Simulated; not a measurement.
# BiCl3 monolayer: dipole of the cell against applied field, fitted and tested on a withheld row

System: BiCl3 monolayer, 6 Cl and 2 Bi in the cell. Cell as run: a = 6.955, b = 6.955, c = 21.110 Å, angles 90.0, 90.0, 120.0°, 8 atoms. From the study “BiCl3 monolayer in a perpendicular field”.

Method: plane-wave DFT, PBE-D4, built-in PAW; response to a field along the normal, atoms held. The program's warnings: xc potential rough in thin density. Semilocal functionals give gaps that are too small, and excitons are not included. The field series itself is without spin-orbit coupling.

The table, with one value held back:

```csv
applied field (V/Å),dipole of the cell (e·Å)
-0.05,-0.0490
0,0.0000
0.05,?
0.1,0.0979
0.2,0.1959
0.3,0.2939
```

**Question.** Fit the rows given and predict the dipole of the cell at applied field = 0.05 V/Å.

**Law.** In a weak field the induced dipole is proportional to the field, so the points should lie on a straight line whose intercept is the permanent dipole. In symbols, p = c0 + c1 F, with dipole of the cell in e·Å.

**Fit.** Least squares on 5 rows: the means are 0.11 for F and 0.10774 for the value; the sums about the means are Sxx = 0.082 and Sxy = 0.080333. So c1 = Sxy/Sxx = 0.979671 and c0 = 0.10774 − c1 × 0.11 = -2.3780e-5.

```csv
applied field (V/Å),computed,fit,computed − fit
-0.05,-0.0490,-0.04901,0.00001
0,0.0000,-0.00002,0.00002
0.1,0.0979,0.09794,-0.00004
0.2,0.1959,0.19591,-0.00001
0.3,0.2939,0.29388,0.00002
```

The slope, 0.98 e Å²/V, is the response of the cell; times 14.40 eV Å it is a polarisability volume α of 14.1 Å³. Over the cell's area of 41.89 Å², 4πα/A = 4.23 Å, which in a slab model is d (1 − 1/ε).

**Prediction.** At applied field = 0.05 V/Å the law predicts 0.04896 e·Å. The computed value is 0.0490 e·Å, within one unit of its last digit of the prediction. The row lies between fitted rows, so this is an interpolation. The miss is of the size of the rounding of the printed values.

Measured cost of this study's runs, whether or not they are used above (PBE-D4, BiCl3, 8 atoms, k-mesh 12×12×1, cutoff 420 eV), all on 4 threads of Arm Neoverse V1, shared host:

| run | runs | wall time |
| --- | --- | --- |
| SCF, bands and DOS | 2 | 57 to 62 s each |
| SCF and bands | 4 | 48 to 51 s each |

[Logs are printed without paths, hosts, clocks, repeated set-up lines and the standing remarks that a program may print on its own settings, such as how far it seeks lower states.]

[Hosts, paths, dates, database ids (printed as entryN), source tags and the programs' standing remarks are cut or masked in the printed files.]

[Maps of the electrostatic potential energy from the program leave out the sawtooth potential of an applied field or a dipole correction, so their vacuum need not be flat; planar profiles and work functions include it.]
